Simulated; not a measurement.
**Simulated STM of Co monolayer on Hf(0001), started antiferromagnetic**

Wanted: filled- and empty-state images of Co monolayer on Hf(0001), started antiferromagnetic.

Main program and level: unnamed code; plane-wave DFT, PBE, built-in PAW, in the first sound run; inputs show where later runs differ.

Report form: the programs' logs are mostly left out.

In doubt: warnings of the run leave room for a lower electronic state (step 2), so energies may not be the lowest and differences between runs may mislead.

## (1) Set-up

The cell holds 10 atoms: 8 Hf and 2 Co. Cell: a = 6.400 Å, b = 3.200 Å, c = 26.700 Å, α = 90.0°, β = 90.0°, γ = 60.0°. Vacuum lies along c.

Coordinates:

```cif
data_structure
_symmetry_space_group_name_H-M 'P 1'
_symmetry_Int_Tables_number 1
_cell_length_a 6.4000
_cell_length_b 3.2000
_cell_length_c 26.6996
_cell_angle_alpha 90.000
_cell_angle_beta 90.000
_cell_angle_gamma 60.000
_cell_volume 473.55
loop_
_atom_site_label
_atom_site_type_symbol
_atom_site_fract_x
_atom_site_fract_y
_atom_site_fract_z
_atom_site_occupancy
Hf1 Hf 0.00000 0.00000 0.31836 1
Hf2 Hf 0.50000 0.00000 0.31836 1
Hf3 Hf 0.33333 0.66667 0.41316 1
Hf4 Hf 0.83333 0.66667 0.41316 1
Hf5 Hf 0.00000 0.00000 0.50796 1
Hf6 Hf 0.50000 0.00000 0.50796 1
Hf7 Hf 0.33333 0.66667 0.60277 1
Hf8 Hf 0.83333 0.66667 0.60277 1
Co9 Co 0.00000 0.00000 0.68164 1
Co10 Co 0.50000 0.00000 0.68164 1
```

## (2) Relaxing the slab

The structure is relaxed first, because levels and dipoles at a surface follow the positions of the outer atoms.

Contents of input.yaml:

```yaml
crystal:
  lattice:
    - [6.4, 0.0, 0.0]
    - [1.6, 2.7712812921, 0.0]
    - [0.0, 0.0, 26.6995584]
  atoms:
    - { symbol: Hf, position: [0.0, 0.0, 0.3183573253] }
    - { symbol: Hf, position: [0.5, 0.0, 0.3183573253] }
    - { symbol: Hf, position: [0.33333333, 0.66666667, 0.4131603914] }
    - { symbol: Hf, position: [0.83333333, 0.66666667, 0.4131603914] }
    - { symbol: Hf, position: [0.0, 0.0, 0.5079634576] }
    - { symbol: Hf, position: [0.5, 0.0, 0.5079634576] }
    - { symbol: Hf, position: [0.33333333, 0.66666667, 0.6027665237] }
    - { symbol: Hf, position: [0.83333333, 0.66666667, 0.6027665237] }
    - { symbol: Co, position: [0.0, 0.0, 0.6816426747], spin: 3.0 }
    - { symbol: Co, position: [0.5, 0.0, 0.6816426747], spin: -3.0 }
magnetization:
  spin_polarized: true
kpoints:
  mp_grid: { grid: [5, 10, 1] }
hamiltonian:
  xc: pbe
scf:
  occupations: { method: fermi_dirac, width: 0.1 }
  convergence: { dr2_threshold: 1.0e-08 }
efield:
  axis: 3
  dipole_correction: true
  ramp_position: 0.97
  ramp_width: 0.06
relax:
  f_tol: 0.015
  max_steps: 90
  constraints: [{ sites: [0, 1, 2, 3] }]
output:
  write_potential: true
  write_density: true
  volumetric_format: npy
```

On the command line:

```bash
$ dft run input.yaml --threads 4 --pin off --max-ram 6144MiB --backend cpu --events-out ev --progress --plain --runs-dir out
```

It took 12 min on 4 threads of Arm Neoverse V2, shared host; peak memory 2.8 GiB.

Relaxation path:

| step | energy less that of the first step (eV) | largest force component (eV/Å) |
| --- | --- | --- |
| 1 | 0.0000 | 1.2716 |
| 2 | -0.5604 | 0.3765 |
| 3 | -0.6095 | 0.0540 |
| 4 | -0.6119 | 0.0223 |
| 5 | -0.6123 | 0.0063 |

Forces are held to the 2 operations that the run works with; a distortion that breaks them can't arise in this run.

The atoms that moved most (Å):

| atom | dx | dy | dz | length |
| --- | --- | --- | --- | --- |
| Co10 | -0.004 | 0.002 | -0.298 | 0.298 |
| Co9 | -0.004 | 0.002 | -0.297 | 0.298 |
| Hf7 | -0.003 | 0.002 | 0.132 | 0.132 |
| Hf8 | -0.003 | 0.002 | 0.132 | 0.132 |
| Hf6 | -0.001 | 0.000 | 0.015 | 0.015 |
| Hf5 | -0.001 | 0.000 | 0.015 | 0.015 |

Final coordinates:

```cif
data_structure
_symmetry_space_group_name_H-M 'P 1'
_symmetry_Int_Tables_number 1
_cell_length_a 6.4000
_cell_length_b 3.2000
_cell_length_c 26.6996
_cell_angle_alpha 90.000
_cell_angle_beta 90.000
_cell_angle_gamma 60.000
_cell_volume 473.55
loop_
_atom_site_label
_atom_site_type_symbol
_atom_site_fract_x
_atom_site_fract_y
_atom_site_fract_z
_atom_site_occupancy
Hf1 Hf 0.00000 0.00000 0.31836 1
Hf2 Hf 0.50000 0.00000 0.31836 1
Hf3 Hf 0.33333 0.66667 0.41316 1
Hf4 Hf 0.83333 0.66667 0.41316 1
Hf5 Hf 0.99984 0.00016 0.50854 1
Hf6 Hf 0.49984 0.00016 0.50854 1
Hf7 Hf 0.33274 0.66726 0.60772 1
Hf8 Hf 0.83274 0.66726 0.60772 1
Co9 Co 0.99914 0.00086 0.67050 1
Co10 Co 0.49914 0.00086 0.67050 1
```

Numbers from this step:

```
energy at zero smearing        : -136018.4714 eV
work function, upper face      : 4.062 eV
work function, lower face      : 4.380 eV
dipole along the normal        : 0.03116 e·Å
step between the vacuum levels : -0.3179 eV
```

Site moment by atom:

| atom | site moment (μB) |
| --- | --- |
| Hf1 | 0.001 |
| Hf2 | -0.001 |
| Hf3 | 0.005 |
| Hf4 | -0.005 |
| Hf5 | 0.028 |
| Hf6 | -0.028 |
| Hf7 | 0.025 |
| Hf8 | -0.025 |
| Co9 | 0.778 |
| Co10 | -0.778 |

The relaxation took 5 steps and lowered the energy by 0.61 eV; the largest force on the free atoms ends at 0.0063 eV/Å.

The work function of the upper face is 4.06 eV.

## (3) Band densities for the images

This step: plane-wave DFT, PBE, built-in PAW; Tersoff-Hamann images.

In the Tersoff-Hamann model the current follows the density of the states between the Fermi level and the bias, at the tip's place. That density is a faint tail, so the mesh is dense, empty bands are added and converged tightly, and narrow windows give the spectrum.

Contents of input.yaml:

```yaml
crystal:
  lattice:
    - [6.4, 0.0, 0.0]
    - [1.6, 2.7712812921, 0.0]
    - [0.0, 0.0, 26.6995584]
  atoms:
    - { symbol: Hf, position: [0.0, 0.0, 0.3183573253] }
    - { symbol: Hf, position: [0.5, 0.0, 0.3183573253] }
    - { symbol: Hf, position: [0.33333333, 0.66666667, 0.4131603914] }
    - { symbol: Hf, position: [0.83333333, 0.66666667, 0.4131603914] }
    - { symbol: Hf, position: [-0.0001594227, 0.0001594227, 0.508537696] }
    - { symbol: Hf, position: [0.499840715, 0.000159285, 0.5085379946] }
    - { symbol: Hf, position: [0.3327382347, 0.6672617653, 0.6077218398] }
    - { symbol: Hf, position: [0.8327445655, 0.6672554345, 0.6077218531] }
    - { symbol: Co, position: [-0.0008619249, 0.0008619249, 0.6705008594], spin: 3.0 }
    - { symbol: Co, position: [0.4991398953, 0.0008601047, 0.6705001433], spin: -3.0 }
magnetization:
  spin_polarized: true
kpoints:
  mp_grid: { grid: [12, 24, 1] }
hamiltonian:
  xc: pbe
scf:
  occupations: { method: fermi_dirac, width: 0.05 }
  convergence: { dr2_threshold: 1.0e-09 }
  n_extra_bands: 22
efield:
  axis: 3
  dipole_correction: true
  ramp_position: 0.97
  ramp_width: 0.06
output:
  band_densities:
    - { e_range: [-0.3, 0] }
    - { e_range: [-1.0, 0] }
    - { e_range: [-2.0, 0] }
    - { e_range: [0, 0.3] }
    - { e_range: [0, 1.0] }
    - { e_range: [0, 2.0] }
    - { e_range: [-2.0, -1.8] }
    - { e_range: [-1.8, -1.6] }
    - { e_range: [-1.6, -1.4] }
    - { e_range: [-1.4, -1.2] }
    - { e_range: [-1.2, -1.0] }
    - { e_range: [-1.0, -0.8] }
    - { e_range: [-0.8, -0.6] }
    - { e_range: [-0.6, -0.4] }
    - { e_range: [-0.4, -0.2] }
    - { e_range: [-0.2, 0.0] }
    - { e_range: [0.0, 0.2] }
    - { e_range: [0.2, 0.4] }
    - { e_range: [0.4, 0.6] }
    - { e_range: [0.6, 0.8] }
    - { e_range: [0.8, 1.0] }
    - { e_range: [1.0, 1.2] }
    - { e_range: [1.2, 1.4] }
    - { e_range: [1.4, 1.6] }
    - { e_range: [1.6, 1.8] }
    - { e_range: [1.8, 2.0] }
  band_residual_tolerance: 0.0001
  dos: { projected: true, e_range: [-5, 4] }
  write_potential: true
  write_density: true
  volumetric_format: npy
```

Elapsed: 28 min, on 4 threads; peak memory 4.6 GiB; 1.8 h of CPU time.

This step gave:

```
energy at zero smearing        : -136018.4742 eV
work function, upper face      : 4.049 eV
work function, lower face      : 4.424 eV
dipole along the normal        : 0.03672 e·Å
decay constant at -0.3 V       : 1.066 Å⁻¹
decay constant at -1 V         : 1.106 Å⁻¹
decay constant at -2 V         : 1.162 Å⁻¹
decay constant at +0.3 V       : 1.116 Å⁻¹
decay constant at +1 V         : 0.9889 Å⁻¹
decay constant at +2 V         : 0.9255 Å⁻¹
step between the vacuum levels : -0.3746 eV
```

Tip height over the top atom over a1 and a2. Constant current at the density 6.190e-04 e/Å^3, sample bias +1 V.

Ten even steps from '_' (2.95 Å) to '@' (3.08 Å):
```
@@@@%%++--....::==**%%@@@@%%**==::....--**%%@@
@@@@%%**--......--++%%@@@@%%**==::....--++##@@
%%@@%%**==::__..::++##%%@@%%##==::....::==**%%
%%%%##**==::____::==**##%%%%**==::..__..--++##
######**==::____..--++**####**==::..__..::==**
******++==::______::==++******==::..____..--++
==++++++--::______..--==++++++==::..____..::==
--======--::________::--======--::..______..--
::------::..________..::--------::..______..::
..::::::::..________....::::::::....________..
....::::......______......::::......________..
..............................................
....______......::::......______........::....
....________..::::::::::..________..::::::::::
::..________..::------::::..______..::--------
--::..______..--========::..______..::========
==--..______..--==++++++--::______..--==++++++
**==::..____::--++******==--..____..--++******
##++--..____::--++######**==::____..--++######
%%**==::..__..--**##%%%%##++--..__..--++##%%%%
%%##++--......--**##@@@@%%**--......--++##%%@@
@@%%**==::....--++%%@@@@%%##==::....::++##@@@@
@@@@##==::....--++##@@@@@@##++--....::==##@@@@
@@@@##++--....::++##@@@@@@%%**--....::==**%%@@
```
Columns: a1 from 0 to 0.978; rows upwards: a2 from 0 to 0.958.

Tip height over the top atom over a1 and a2. Constant current at the density 6.190e-04 e/Å^3, sample bias +1 V, tip polarisation 0.4 along the up spin.

Values in Å, 12 rows by 16 columns, each cell a mean:
```
3.06 3.05 3.01 2.98 2.97 2.99 3.04 3.08 3.09 3.07 3.03 2.98 2.97 2.98 3.02 3.05
3.05 3.04 3.02 2.98 2.96 2.98 3.01 3.06 3.07 3.07 3.03 2.99 2.96 2.97 3.00 3.03
3.02 3.03 3.01 2.98 2.96 2.96 2.99 3.03 3.05 3.05 3.03 2.99 2.96 2.96 2.98 3.01
3.00 3.01 3.00 2.98 2.96 2.96 2.97 3.00 3.02 3.03 3.02 2.99 2.96 2.95 2.96 2.98
2.97 2.98 2.98 2.97 2.96 2.96 2.96 2.98 2.99 3.00 3.00 2.98 2.96 2.95 2.95 2.96
2.96 2.96 2.97 2.97 2.97 2.97 2.97 2.97 2.98 2.98 2.98 2.97 2.96 2.96 2.96 2.96
2.96 2.96 2.96 2.96 2.97 2.99 2.99 2.99 2.98 2.97 2.96 2.96 2.97 2.97 2.97 2.97
2.98 2.96 2.95 2.96 2.98 3.00 3.02 3.01 3.00 2.97 2.96 2.96 2.97 2.99 3.00 2.99
3.00 2.98 2.96 2.96 2.98 3.02 3.04 3.04 3.02 2.99 2.96 2.96 2.97 3.00 3.02 3.02
3.03 3.00 2.97 2.96 2.98 3.02 3.05 3.07 3.05 3.01 2.98 2.96 2.98 3.01 3.03 3.04
3.05 3.03 2.99 2.97 2.98 3.02 3.06 3.08 3.08 3.04 3.00 2.97 2.97 3.01 3.04 3.05
3.06 3.04 3.00 2.97 2.98 3.01 3.05 3.09 3.09 3.06 3.02 2.98 2.97 3.00 3.04 3.06
```
Columns: a1 from 0 to 0.978; rows upwards: a2 from 0 to 0.958.

Tip height over the top atom over a1 and a2. Constant current at the density 8.542e-05 e/Å^3, sample bias -0.3 V.

Values in Å, 12 rows by 16 columns, each cell a mean:
```
3.07 3.06 3.03 2.99 2.97 2.98 3.02 3.05 3.07 3.05 3.02 2.99 2.97 2.99 3.03 3.06
3.05 3.05 3.03 3.00 2.97 2.97 3.00 3.04 3.06 3.05 3.03 2.99 2.97 2.98 3.01 3.04
3.03 3.04 3.03 3.00 2.97 2.97 2.98 3.02 3.04 3.04 3.02 2.99 2.97 2.97 2.99 3.02
3.01 3.02 3.01 2.99 2.97 2.96 2.97 2.99 3.01 3.02 3.01 2.99 2.97 2.96 2.97 2.99
2.99 3.00 3.00 2.98 2.97 2.96 2.96 2.98 2.99 3.00 2.99 2.98 2.97 2.96 2.97 2.98
2.98 2.98 2.98 2.97 2.97 2.97 2.97 2.97 2.98 2.98 2.98 2.97 2.97 2.97 2.97 2.97
2.98 2.97 2.97 2.96 2.97 2.98 2.98 2.98 2.98 2.97 2.96 2.97 2.97 2.98 2.98 2.98
2.99 2.98 2.96 2.96 2.97 2.99 3.00 3.00 2.99 2.97 2.96 2.96 2.97 2.99 3.00 3.00
3.01 2.99 2.97 2.96 2.97 3.00 3.02 3.03 3.01 2.99 2.96 2.96 2.98 3.00 3.02 3.02
3.04 3.02 2.98 2.96 2.97 3.00 3.03 3.05 3.04 3.01 2.98 2.96 2.98 3.01 3.04 3.05
3.06 3.04 3.00 2.97 2.97 3.00 3.03 3.06 3.06 3.03 2.99 2.97 2.98 3.01 3.04 3.06
3.07 3.05 3.02 2.98 2.97 2.99 3.03 3.06 3.07 3.05 3.01 2.98 2.97 3.00 3.04 3.06
```
Columns: a1 from 0 to 0.978; rows upwards: a2 from 0 to 0.958.

Tip height over the top atom over a1 and a2. Constant current at the density 2.556e-04 e/Å^3, sample bias -1 V, tip polarisation 0.4 along the up spin.

Ten even steps from '_' (2.973 Å) to '@' (3.064 Å):
```
@@@@%%**--::____....::::::::......::--++##%%@@
@@@@%%**==::______....::::::........::==**%%@@
@@@@%%**==::..____....::::::........::--++##%%
%%%%##**==::..______....::............--==**%%
######**==::..______..................::==++##
**##**++==::..______..............__..::--==**
++****++==::..________............__....::==++
==++++==--::..__________................::--==
--======--::..__________................::::--
--------::....____________..............::::--
::::::::::..________________........::::::::::
::::::::....________________......::::::::::::
::::::......________________....::::----------
--::......____________________..::::--======--
--::....______________________..::--====++++==
==--::..________........______..::--==++**++++
++==::..________..........__....::--==********
**++--..________................::--++**######
##**==::..______................::--++**%%%%%%
%%##++--..______....::::........::--++##%%@@%%
@@##++--::______....::::........::--++**%%@@@@
@@%%**==::..____....::::::........--==**%%@@@@
@@@@##++--..____....::::::........::==**%%@@@@
@@@@##++--..____....::::::........::--++##@@@@
```
Columns: a1 from 0 to 0.978; rows upwards: a2 from 0 to 0.958.

Density over a1 and a2. Constant height 5 Å over the top atom, sample bias +2 V, tip polarisation 0.4 along the up spin.

Values in units of 1e-5 e/Å³, 12 rows by 16 columns, each cell a mean:
```
4.8 4.8 4.9 4.9 4.9 4.9 5.0 5.0 5.0 5.0 5.0 4.9 4.9 4.9 4.8 4.8
4.8 4.8 4.9 4.9 4.9 4.9 5.0 5.0 5.0 5.0 5.0 4.9 4.9 4.9 4.8 4.8
4.8 4.8 4.9 4.9 4.9 4.9 5.0 5.0 5.0 5.0 5.0 4.9 4.9 4.8 4.8 4.8
4.8 4.8 4.9 4.9 4.9 4.9 5.0 5.0 5.0 5.0 5.0 4.9 4.9 4.8 4.8 4.8
4.8 4.8 4.8 4.9 4.9 4.9 5.0 5.0 5.0 5.0 5.0 4.9 4.9 4.8 4.8 4.8
4.8 4.8 4.8 4.9 4.9 4.9 5.0 5.0 5.0 5.0 5.0 4.9 4.9 4.8 4.8 4.8
4.8 4.8 4.8 4.9 4.9 4.9 5.0 5.0 5.0 5.0 4.9 4.9 4.9 4.9 4.8 4.8
4.8 4.8 4.8 4.9 4.9 4.9 5.0 5.0 5.0 5.0 4.9 4.9 4.9 4.9 4.8 4.8
4.8 4.8 4.8 4.9 4.9 5.0 5.0 5.0 5.0 5.0 5.0 4.9 4.9 4.9 4.8 4.8
4.8 4.8 4.8 4.9 4.9 5.0 5.0 5.0 5.0 5.0 5.0 4.9 4.9 4.9 4.9 4.8
4.8 4.8 4.8 4.9 4.9 5.0 5.0 5.0 5.0 5.0 5.0 4.9 4.9 4.9 4.9 4.8
4.8 4.8 4.9 4.9 4.9 5.0 5.0 5.0 5.0 5.0 5.0 4.9 4.9 4.9 4.9 4.8
```
Columns: a1 from 0 to 0.978; rows upwards: a2 from 0 to 0.958.

The local density of states 4 A over the top atom by energy, zero at the Fermi level; values in e/(Å³ eV):

| energy (eV) | mean over the cell | over the first top atom | over the second top atom | over Co (atom 9) | over Hf (atom 7) |
| --- | --- | --- | --- | --- | --- |
| -1.90 | 1.8e-5 | 1.8e-5 | 1.9e-5 | 1.8e-5 | 1.8e-5 |
| -1.70 | 1.6e-5 | 1.6e-5 | 1.6e-5 | 1.6e-5 | 1.6e-5 |
| -1.50 | 1.2e-5 | 1.2e-5 | 1.2e-5 | 1.2e-5 | 1.2e-5 |
| -1.30 | 8.6e-6 | 7.7e-6 | 7.7e-6 | 7.7e-6 | 8.8e-6 |
| -1.10 | 1.2e-5 | 1.1e-5 | 1.1e-5 | 1.1e-5 | 1.2e-5 |
| -0.90 | 2.8e-5 | 2.7e-5 | 2.7e-5 | 2.7e-5 | 2.8e-5 |
| -0.70 | 4.7e-5 | 4.8e-5 | 4.8e-5 | 4.8e-5 | 4.7e-5 |
| -0.50 | 1.0e-5 | 9.6e-6 | 9.6e-6 | 9.6e-6 | 1.0e-5 |
| -0.30 | 1.9e-5 | 2.0e-5 | 2.0e-5 | 2.0e-5 | 1.8e-5 |
| -0.10 | 4.0e-5 | 4.1e-5 | 4.1e-5 | 4.1e-5 | 3.9e-5 |
| 0.10 | 3.6e-5 | 3.9e-5 | 3.9e-5 | 3.9e-5 | 3.5e-5 |
| 0.30 | 5.5e-5 | 5.9e-5 | 5.9e-5 | 5.9e-5 | 5.3e-5 |
| 0.50 | 2.1e-4 | 2.2e-4 | 2.2e-4 | 2.2e-4 | 2.1e-4 |
| 0.70 | 1.0e-4 | 1.1e-4 | 1.1e-4 | 1.1e-4 | 9.7e-5 |
| 0.90 | 4.2e-5 | 4.4e-5 | 4.4e-5 | 4.4e-5 | 4.2e-5 |
| 1.10 | 7.6e-5 | 7.0e-5 | 7.0e-5 | 7.0e-5 | 7.8e-5 |
| 1.30 | 1.5e-4 | 1.4e-4 | 1.4e-4 | 1.4e-4 | 1.5e-4 |
| 1.50 | 3.2e-4 | 3.2e-4 | 3.2e-4 | 3.2e-4 | 3.1e-4 |
| 1.70 | 3.7e-4 | 3.8e-4 | 3.8e-4 | 3.8e-4 | 3.7e-4 |
| 1.90 | 2.6e-4 | 2.7e-4 | 2.7e-4 | 2.7e-4 | 2.7e-4 |

Spin polarisation of the vacuum states at 4 A against energy, zero at the Fermi level:

| energy (eV) | mean over the cell | over the first top atom | over the second top atom | over Co (atom 9) | over Hf (atom 7) |
| --- | --- | --- | --- | --- | --- |
| -1.90 | 3.4e-5 | 0.0932 | -0.110 | 0.0932 | -0.251 |
| -1.70 | 2.4e-6 | 0.251 | -0.241 | 0.251 | -0.0410 |
| -1.50 | 3.8e-5 | 0.00106 | 0.00247 | 0.00106 | 0.0388 |
| -1.30 | -5.4e-6 | 0.114 | -0.114 | 0.114 | -0.0719 |
| -1.10 | -4.3e-5 | 0.229 | -0.237 | 0.229 | -0.0464 |
| -0.90 | 6.6e-6 | 0.0632 | -0.0475 | 0.0632 | 0.185 |
| -0.70 | 4.7e-5 | 0.110 | -0.112 | 0.110 | -0.0734 |
| -0.50 | 6.5e-5 | 0.302 | -0.322 | 0.302 | -0.310 |
| -0.30 | 2.2e-5 | 0.347 | -0.350 | 0.347 | -0.168 |
| -0.10 | 3.6e-5 | 0.126 | -0.132 | 0.126 | -0.101 |
| 0.10 | -7.4e-6 | 0.486 | -0.485 | 0.486 | -0.224 |
| 0.30 | 3.1e-5 | 0.0981 | -0.103 | 0.0981 | -0.103 |
| 0.50 | 9.1e-5 | -0.0949 | 0.0968 | -0.0949 | 0.0542 |
| 0.70 | 1.2e-4 | -0.197 | 0.194 | -0.197 | 0.0436 |
| 0.90 | 1.1e-4 | -0.138 | 0.144 | -0.138 | 0.144 |
| 1.10 | 9.5e-5 | -0.234 | 0.226 | -0.234 | 0.0376 |
| 1.30 | 6.6e-5 | -0.0941 | 0.0966 | -0.0941 | 0.0717 |
| 1.50 | 1.9e-5 | 0.0861 | -0.0845 | 0.0861 | -0.0247 |
| 1.70 | 7.3e-5 | -0.0391 | 0.0409 | -0.0391 | 0.0433 |
| 1.90 | 1.2e-4 | -0.164 | 0.158 | -0.164 | 0.0153 |

[end of part 1 of 2]

[Logs are printed without paths, hosts, clocks, repeated set-up lines and the standing remarks that a program may print on its own settings, such as how far it seeks lower states.]

[Hosts, paths, dates, database ids (printed as entryN), source tags and the programs' standing remarks are cut or masked in the printed files.]
